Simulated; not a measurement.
**Co(0001) / 3 layers graphene / Co(0001): current against voltage**

Aim: the current through Co(0001) / 3 layers graphene / Co(0001) against voltage, with the density solved under bias.

Program: an electronic-structure code. Level of theory: plane-wave DFT, PBE+D3(BJ), PAW files, collinear spin; relaxation of a short slab with its lowest layers held; PAW set soft_1, in the first sound run; inputs show where later runs differ. Results are calculated unless marked as measured.

This is a report of a sequence of runs, with most program output left out.

**1. The starting structure**

The cell holds 14 atoms: 8 Co and 6 C. Cell: a = 2.505 Å, b = 2.505 Å, c = 38.168 Å, α = 90.0°, β = 90.0°, γ = 120.0°. It derives from C and Co. Vacuum lies along c.

**2. Relaxing the junction's middle**

The distances at the junction aren't known in advance. A short slab of four layers a side finds them cheaply; its lowest layers are held. D3(BJ) dispersion is added in case the barrier binds weakly; it also acts between the metal's atoms, where it tends to overbind.

input.yaml

```yaml
crystal:
  lattice:
    - [2.5054, 0.0, 0.0]
    - [-1.2527, 2.1697400466, 0.0]
    - [0.0, 0.0, 38.1679]
  atoms:
    - { symbol: Co, position: [0.3333333333, 0.6666666667, 0.1572001603], spin: 2.0 }
    - { symbol: Co, position: [0.0, 0.0, 0.210770045], spin: 2.0 }
    - { symbol: Co, position: [0.3333333333, 0.6666666667, 0.2643399296], spin: 2.0 }
    - { symbol: Co, position: [0.0, 0.0, 0.3179098143], spin: 2.0 }
    - { symbol: C, position: [0.0, 0.0, 0.3729298704] }
    - { symbol: C, position: [0.3333333333, 0.6666666667, 0.3729298704] }
    - { symbol: C, position: [0.0, 0.0, 0.4606999599] }
    - { symbol: C, position: [0.6666666667, 0.3333333333, 0.4606999599] }
    - { symbol: C, position: [0.0, 0.0, 0.5484700494] }
    - { symbol: C, position: [0.3333333333, 0.6666666667, 0.5484700494] }
    - { symbol: Co, position: [0.0, 0.0, 0.6034901056], spin: 2.0 }
    - { symbol: Co, position: [0.3333333333, 0.6666666667, 0.6570599902], spin: 2.0 }
    - { symbol: Co, position: [0.0, 0.0, 0.7106298748], spin: 2.0 }
    - { symbol: Co, position: [0.3333333333, 0.6666666667, 0.7641997595], spin: 2.0 }
magnetization:
  spin_polarized: true
kpoints:
  mp_grid: { grid: [12, 12, 1] }
hamiltonian:
  xc: pbe
  dispersion: d3bj
  pseudopotentials: { kind: paw, paw: { folder: soft_1 } }
scf:
  occupations: { method: fermi_dirac, width: 0.1 }
relax:
  f_tol: 0.03
  max_steps: 80
  constraints: [{ sites: [0, 1] }]
output:
  write_potential: true
  write_density: true
  volumetric_format: npy
```

Run with:

```bash
> dft run input.yaml --threads 4 --pin off --max-ram 15360MiB --backend cpu --events-out ev --progress --plain --runs-dir out
```

Run time: 4.2 min. Hardware: 4 threads of Arm Neoverse V1, shared host; peak memory 1.1 GiB.

Relaxation path:

| step | energy less that of the first step (eV) | largest force component (eV/Å) |
| --- | --- | --- |
| 1 | 0.0000 | 0.6901 |
| 2 | -0.1065 | 0.3708 |
| 3 | -0.1421 | 0.0911 |
| 4 | -0.1455 | 0.0358 |
| 5 | -0.1468 | 0.0224 |
| 6 | -0.1483 | 0.0312 |
| 7 | -0.1487 | 0.0120 |

The atoms that moved most (Å):

| atom | dx | dy | dz | length |
| --- | --- | --- | --- | --- |
| Co14 | 0.000 | 0.000 | -0.506 | 0.506 |
| Co13 | 0.000 | 0.000 | -0.399 | 0.399 |
| Co12 | 0.000 | 0.000 | -0.373 | 0.373 |
| Co11 | 0.000 | 0.000 | -0.254 | 0.254 |
| C9 | 0.000 | 0.000 | -0.249 | 0.249 |
| C10 | 0.000 | 0.000 | -0.230 | 0.230 |
| C7 | 0.000 | 0.000 | -0.209 | 0.209 |
| C8 | 0.000 | 0.000 | -0.209 | 0.209 |

Final coordinates:

```cif
data_structure
_symmetry_space_group_name_H-M 'P 1'
_symmetry_Int_Tables_number 1
_cell_length_a 2.5054
_cell_length_b 2.5054
_cell_length_c 38.1679
_cell_angle_alpha 90.000
_cell_angle_beta 90.000
_cell_angle_gamma 120.000
_cell_volume 207.48
loop_
_atom_site_label
_atom_site_type_symbol
_atom_site_fract_x
_atom_site_fract_y
_atom_site_fract_z
_atom_site_occupancy
Co1 Co 0.33333 0.66667 0.15720 1
Co2 Co 0.00000 0.00000 0.21077 1
Co3 Co 0.33333 0.66667 0.26323 1
Co4 Co 0.00000 0.00000 0.31377 1
C5 C 0.00000 0.00000 0.36863 1
C6 C 0.33333 0.66667 0.36812 1
C7 C 0.00000 0.00000 0.45521 1
C8 C 0.66667 0.33333 0.45522 1
C9 C 0.00000 0.00000 0.54195 1
C10 C 0.33333 0.66667 0.54244 1
Co11 Co 0.00000 0.00000 0.59683 1
Co12 Co 0.33333 0.66667 0.64729 1
Co13 Co 0.00000 0.00000 0.70017 1
Co14 Co 0.33333 0.66667 0.75093 1
```

Numbers from this step:

```
free energy             : -42515.7754 eV
energy at zero smearing : -42515.6486 eV
Fermi energy            : 8.266 eV
magnetization           : 12.93 μB
absolute magnetization  : 14.47 μB
```

The largest force component on a free atom ends at 0.012 eV/Å, under the tolerance of 0.03, after 7 steps.

**3. Under bias**

Bulk layers are now laid under and over the relaxed middle, so that the leads repeat exactly. The density is solved on a 9×9 mesh with one point along the slab's normal, since vacuum closes the cell; the transmission takes a finer 24×24 mesh, because tunnelling weighs small parts of the zone. The current is taken at 300 K, and the energy step of 0.036 eV resolves that Fermi function; the density is filled with the wider smearing of 0.1 eV, which the coarser mesh needs. The outer part of each lead acts as a reservoir.

This step: plane-wave DFT, PBE, PAW files, collinear spin; density and current solved under bias between two reservoirs (Landauer), middle relaxed in a short slab, bulk layers laid on; PAW set soft_1.

System of this step: Co(0001) / 3 layers graphene / Co(0001). The cell holds 31 atoms: 25 Co and 6 C. Its edges and angles: a = 2.505 Å, b = 2.505 Å, c = 71.554 Å, α = 90.0°, β = 90.0°, γ = 120.0°. It derives from C and Co. Regions: left lead, 13 atoms (13 Co); barrier, 6 atoms (6 C); right lead, 12 atoms (12 Co). Vacuum lies along c.

input.yaml

```yaml
crystal:
  lattice:
    - [2.5054, 0.0, 0.0]
    - [-1.2527, 2.1697400466, 0.0]
    - [0.0, 0.0, 71.5540704368]
  atoms:
    - { symbol: Co, position: [0.0, 0.0, 0.0978281174], spin: 2.0 }
    - { symbol: Co, position: [0.3333333333, 0.6666666667, 0.1264030117], spin: 2.0 }
    - { symbol: Co, position: [0.0, 0.0, 0.154977906], spin: 2.0 }
    - { symbol: Co, position: [0.3333333333, 0.6666666667, 0.1835528003], spin: 2.0 }
    - { symbol: Co, position: [0.0, 0.0, 0.2121276946], spin: 2.0 }
    - { symbol: Co, position: [0.3333333333, 0.6666666667, 0.2407025889], spin: 2.0 }
    - { symbol: Co, position: [0.0, 0.0, 0.2692774832], spin: 2.0 }
    - { symbol: Co, position: [0.3333333333, 0.6666666667, 0.2978523775], spin: 2.0 }
[... 19 atom lines left out ...]
    - { symbol: Co, position: [0.0, 0.0, 0.8164471997], spin: 2.0 }
    - { symbol: Co, position: [0.3333333333, 0.6666666667, 0.845022094], spin: 2.0 }
    - { symbol: Co, position: [0.0, 0.0, 0.8735969883], spin: 2.0 }
    - { symbol: Co, position: [0.3333333333, 0.6666666667, 0.9021718826], spin: 2.0 }
magnetization:
  spin_polarized: true
kpoints:
  mp_grid: { grid: [9, 9, 1] }
hamiltonian:
  xc: pbe
  pseudopotentials: { kind: paw, paw: { folder: soft_1 } }
scf:
  occupations: { method: fermi_dirac, width: 0.1 }
  max_iter: 80
output:
  current_voltage:
    leads: [[4, 6], [25, 27]]
    bias: [0.25, 0.5, 1.0]
    kmesh: [24, 24]
    de: 0.036
    electrode_ends: [12, 19]
  write_potential: true
  write_density: true
  volumetric_format: npy
  elf: true
```

It took 46 min on 4 threads; peak memory 5 GiB; 2.9 h of CPU time.

This step gave:

- free energy: -129656.8459 eV
- energy at zero smearing: -129656.4380 eV
- Fermi energy: 13.32 eV
- magnetization: 39.42 μB
- absolute magnetization: 44.00 μB
- conductance at 0 V: 6.21e11 S/m²
- conductance at 0 V per cell: 4.36e-4 G₀
- current at 0.25 V: 8.34e-9 A
- voltage drop at 0.25 V: 0.2495 V
- current at 0.5 V: 1.80e-8 A
- voltage drop at 0.5 V: 0.4990 V
- current at 1 V: 4.78e-8 A
- voltage drop at 1 V: 0.9980 V
- cell area: 5.436 Å²
- I/V at the lowest positive bias, per cell: 4.31e-4 G₀

Cell area 5.436 Å². Table of current through one cell by bias:

| bias (V) | I (nA) | current ampere up (nA) | current_ampere down (nA) |
| --- | --- | --- | --- |
| 0.000 | 0 | 0 | 0 |
| 0.250 | 8.34 | 4.46 | 3.89 |
| 0.500 | 18.0 | 8.57 | 9.41 |
| 1.000 | 47.8 | 19.1 | 28.6 |

Curves for up to five of the biases; the window between the two Fermi levels is ±V/2. Transmission per spin, zone mean, spin up against energy, zero at the mean Fermi level; read off at these points:

| energy (eV) | 0 V | 0.25 V | 0.5 V | 1 V |
| --- | --- | --- | --- | --- |
| -0.792 | - | - | - | 3.4e-4 |
| -0.720 | - | - | - | 4.0e-4 |
| -0.648 | - | - | - | 4.0e-4 |
| -0.612 | - | - | - | 3.8e-4 |
| -0.540 | - | - | 7.4e-4 | 3.9e-4 |
| -0.468 | - | - | 4.3e-4 | 4.3e-4 |
| -0.396 | - | 4.4e-4 | 6.3e-4 | 4.6e-4 |
| -0.360 | - | 4.4e-4 | 4.4e-4 | 4.9e-4 |
| -0.288 | 5.1e-4 | 4.4e-4 | 4.3e-4 | 5.4e-4 |
| -0.216 | 4.9e-4 | 5.0e-4 | 4.2e-4 | 5.9e-4 |
| -0.180 | 5.1e-4 | 4.7e-4 | 4.2e-4 | 5.9e-4 |
| -0.144 | 4.9e-4 | 4.7e-4 | 4.9e-4 | 9.6e-4 |
| -0.108 | 4.9e-4 | 4.7e-4 | 4.7e-4 | 8.3e-4 |
| -0.036 | 4.7e-4 | 4.8e-4 | 4.5e-4 | 4.1e-4 |
| 0.000 | 4.7e-4 | 4.6e-4 | 4.4e-4 | 4.0e-4 |
| 0.036 | 4.6e-4 | 4.5e-4 | 4.4e-4 | 3.8e-4 |
| 0.108 | 4.5e-4 | 4.5e-4 | 4.4e-4 | 4.0e-4 |
| 0.144 | 4.4e-4 | 4.4e-4 | 4.4e-4 | 4.3e-4 |
| 0.216 | 4.3e-4 | 4.3e-4 | 4.3e-4 | 4.2e-4 |
| 0.288 | 5.0e-4 | 4.3e-4 | 4.3e-4 | 4.1e-4 |
| 0.360 | - | 4.7e-4 | 4.2e-4 | 4.2e-4 |
| 0.396 | - | 4.7e-4 | 4.2e-4 | 4.2e-4 |
| 0.468 | - | - | 4.1e-4 | 4.2e-4 |
| 0.540 | - | - | 4.3e-4 | 4.2e-4 |
| 0.612 | - | - | - | 4.1e-4 |
| 0.648 | - | - | - | 4.1e-4 |
| 0.720 | - | - | - | 4.1e-4 |
| 0.792 | - | - | - | 4.7e-4 |

Curves for up to five of the biases; the window between the two Fermi levels is ±V/2. The transmission per spin, zone mean, spin down by energy, zero at the mean Fermi level; read off at these points:

| energy (eV) | 0 V | 0.25 V | 0.5 V | 1 V |
| --- | --- | --- | --- | --- |
| -0.792 | - | - | - | 1.3e-4 |
| -0.684 | - | - | - | 5.7e-5 |
| -0.576 | - | - | - | 1.2e-4 |
| -0.468 | - | - | 3.0e-4 | 1.3e-4 |
| -0.324 | - | 5.7e-4 | 6.1e-4 | 2.8e-4 |
| -0.252 | 0.00108 | 3.5e-4 | 3.7e-4 | 2.4e-4 |
| -0.216 | 6.5e-4 | 5.0e-4 | 2.9e-4 | 2.6e-4 |
| -0.180 | 0.00187 | 2.7e-4 | 3.3e-4 | 2.8e-4 |
| -0.108 | 5.1e-4 | 3.1e-4 | 3.9e-4 | 2.2e-4 |
| -0.072 | 0.00137 | 4.0e-4 | 3.3e-4 | 2.7e-4 |
| 0.000 | 3.0e-4 | 4.3e-4 | 3.4e-4 | 2.4e-4 |
| 0.108 | 5.5e-4 | 3.2e-4 | 2.7e-4 | 2.0e-4 |
| 0.144 | 7.6e-4 | 3.2e-4 | 2.8e-4 | 6.4e-4 |
| 0.216 | 6.9e-4 | 3.7e-4 | 4.7e-4 | 1.8e-4 |
| 0.324 | - | 0.00745 | 3.9e-4 | 4.5e-4 |
| 0.468 | - | - | 2.8e-4 | 0.00177 |
| 0.576 | - | - | - | 7.1e-4 |
| 0.684 | - | - | - | 8.8e-4 |
| 0.792 | - | - | - | 9.0e-4 |

Table of open channels of the leads at 0 V, zone mean by energy, zero at the Fermi level:

| energy (eV) | channels left up | channels_left down | channels right up | channels_right down |
| --- | --- | --- | --- | --- |
| -0.288 | 0.533 | 1.23 | 0.533 | 1.23 |
| -0.252 | 0.531 | 1.26 | 0.531 | 1.26 |
| -0.216 | 0.531 | 1.29 | 0.531 | 1.27 |
| -0.180 | 0.594 | 1.24 | 0.573 | 1.27 |
| -0.144 | 0.562 | 1.27 | 0.562 | 1.29 |
| -0.108 | 0.583 | 1.28 | 0.583 | 1.28 |
| -0.072 | 0.583 | 1.24 | 0.583 | 1.24 |
| -0.036 | 0.583 | 1.32 | 0.583 | 1.30 |
| 0.000 | 0.583 | 1.28 | 0.583 | 1.28 |
| 0.036 | 0.583 | 1.32 | 0.583 | 1.32 |
| 0.072 | 0.573 | 1.28 | 0.573 | 1.28 |
| 0.108 | 0.573 | 1.31 | 0.573 | 1.31 |
| 0.144 | 0.562 | 1.31 | 0.562 | 1.31 |
| 0.180 | 0.542 | 1.26 | 0.542 | 1.26 |
| 0.216 | 0.562 | 1.22 | 0.562 | 1.22 |
| 0.252 | 0.604 | 1.24 | 0.604 | 1.24 |
| 0.288 | 0.604 | 1.20 | 0.604 | 1.20 |

The Hartree potential energy less that at 0 V, planar mean by z:

| z (Å) | 0.25 V (eV) | 0.5 V (eV) | 1 V (eV) |
| --- | --- | --- | --- |
| 0.0 | -6.0e-4 | 6.0e-4 | -0.0014 |
| 2.5 | 0.0584 | 0.119 | 0.238 |
| 5.0 | 0.114 | 0.230 | 0.461 |
| 7.5 | 0.124 | 0.249 | 0.500 |
| 10.0 | 0.124 | 0.250 | 0.501 |
| 12.5 | 0.124 | 0.250 | 0.501 |
| 15.0 | 0.124 | 0.250 | 0.501 |
| 17.5 | 0.124 | 0.249 | 0.500 |
| 20.0 | 0.124 | 0.249 | 0.500 |
| 22.5 | 0.124 | 0.249 | 0.501 |
| 25.0 | 0.124 | 0.250 | 0.501 |
| 27.5 | 0.124 | 0.249 | 0.501 |
| 30.0 | 0.123 | 0.247 | 0.496 |
| 32.5 | 0.115 | 0.233 | 0.469 |
| 35.0 | 0.0378 | 0.0627 | 0.122 |
| 37.5 | -0.0533 | -0.140 | -0.304 |
| 40.0 | -0.117 | -0.237 | -0.473 |
| 42.5 | -0.126 | -0.250 | -0.499 |
| 45.0 | -0.126 | -0.250 | -0.498 |
| 47.5 | -0.126 | -0.250 | -0.499 |
| 50.0 | -0.126 | -0.250 | -0.499 |
| 52.5 | -0.126 | -0.249 | -0.497 |
| 55.0 | -0.126 | -0.249 | -0.497 |
| 57.5 | -0.126 | -0.251 | -0.499 |
| 60.0 | -0.126 | -0.251 | -0.499 |
| 62.5 | -0.126 | -0.251 | -0.499 |
| 65.0 | -0.127 | -0.251 | -0.501 |
| 67.5 | -0.0955 | -0.189 | -0.386 |
| 70.0 | -0.0372 | -0.0727 | -0.150 |

Spin density in the ca plane at fractional y = 0.000, with atoms of Co and C within 0.2 Å of it.

Values in e/Å³, 5 rows by 16 columns, each cell a mean:
```
 0.0  0.0  0.0  0.0  0.0  0.0  0.0  0.0  0.2  1.3  0.0  0.0  0.2  1.4  0.0  0.0
 0.0  0.0  0.0  0.0  0.0  0.0  0.0  0.0  0.0  0.1  0.0  0.1  0.0  0.1  0.0  0.1
 0.0  0.0  0.0  0.0  0.0  0.0  0.0  0.0  0.0  0.0  0.0  0.1  0.0  0.0  0.0  0.1
 0.0  0.0  0.0  0.0  0.0  0.0  0.0  0.0  0.1  0.3  0.0  0.0  0.1  0.3  0.0  0.0
-0.1  0.0  0.0  0.0  0.0  0.0  0.0  0.0  0.3  2.3  0.0  0.0  0.4  2.5  0.0  0.0
```
Columns run along c (16.0 Å, from fractional 0.46 to 0.69 of the cell), rows up along a (2.5 Å). Atoms in or near the plane, at fractional coordinates: C at (0.47, 0.00), C at (0.51, 0.00), C at (0.56, 0.00), Co at (0.59, 0.00), Co at (0.64, 0.00).

ELF in the ca plane at fractional y = 0.000, with atoms of Co and C within 0.2 Å of it. It is the smooth field of the valence electrons, not physical close to the nuclei.

Ten even steps from '0' (0.02) to '9' (0.80), each cell a mean:
```
23333324763233332257523743783015853674005862
32222323432222223234313789972014899974004898
22222222222322222222212589851003689862002689
21222233223212222332222466641002566642001466
21221232222212222322212578741003678752002578
32222322322222223223212699962004799973003799
23223324652233233246423765873015875774004875
24444325973244342269624720584016720475005840
```
Columns run along c (16.0 Å, from fractional 0.34 to 0.56 of the cell), rows up along a (2.5 Å). Atoms in or near the plane, at fractional coordinates: Co at (0.38, 0.00), Co at (0.44, 0.00), C at (0.47, 0.00), C at (0.51, 0.00), C at (0.56, 0.00).

Electrostatic potential energy in the ca plane at fractional y = 0.000, with atoms of Co and C within 0.2 Å of it. With pseudopotentials it is smooth inside the atoms' cores, unlike the true potential.

Ten even steps from '0' (-37 eV) to '9' (17 eV), each cell a mean:
```
99999951003899998400048610289999710279999710
99889973126998889731268853699999853689999853
98657997678986579876789877899999987899999987
97446999899974468998999877899999987899999987
97547998889985469988899877899999987899999987
98778985347987789843479865799999976799999975
99999961004899998510158620489999720389999730
89999950102899998301038500189999600179999610
```
Columns run along c (16.0 Å, from fractional 0.34 to 0.56 of the cell; values clipped at the 3rd and 97th percentile), rows up along a (2.5 Å). Atoms in or near the plane, at fractional coordinates: Co at (0.38, 0.00), Co at (0.44, 0.00), C at (0.47, 0.00), C at (0.51, 0.00), C at (0.56, 0.00).

The biased cycles converged, and the potential of a lead differs from one period to the next by at most 22 meV, within some hundredths of an eV as wanted.

By hand: at 1 V the transmission averages 5.2e-4 per spin between −V/2 and V/2, so I ≈ G0 T V = 7.748×10⁻⁵ S × 5.2e-4 × 1 V = 4.1e-8 A, against 4.8e-8 A from the program's sum. The plain mean is rough: it gives the window sharp edges and knows nothing of levels between the steps.

**4. Differences of the sweep**

This step: plane-wave DFT, PBE, PAW files, collinear spin; density and current solved under bias between two reservoirs (Landauer), differences of the sweep; PAW set soft_1.

The dI/dV by differences by bias:

| bias (V) | dI/dV by differences (G0 a cell) |
| --- | --- |
| 0.125 | 4.3e-4 |
| 0.375 | 5.0e-4 |
| 0.750 | 7.7e-4 |

(Part 1 of 2 ends here.)

[Logs are printed without paths, hosts, clocks, repeated set-up lines and the standing remarks that a program may print on its own settings, such as how far it seeks lower states.]

[Hosts, paths, dates, database ids (printed as entryN), source tags and the programs' standing remarks are cut or masked in the printed files.]
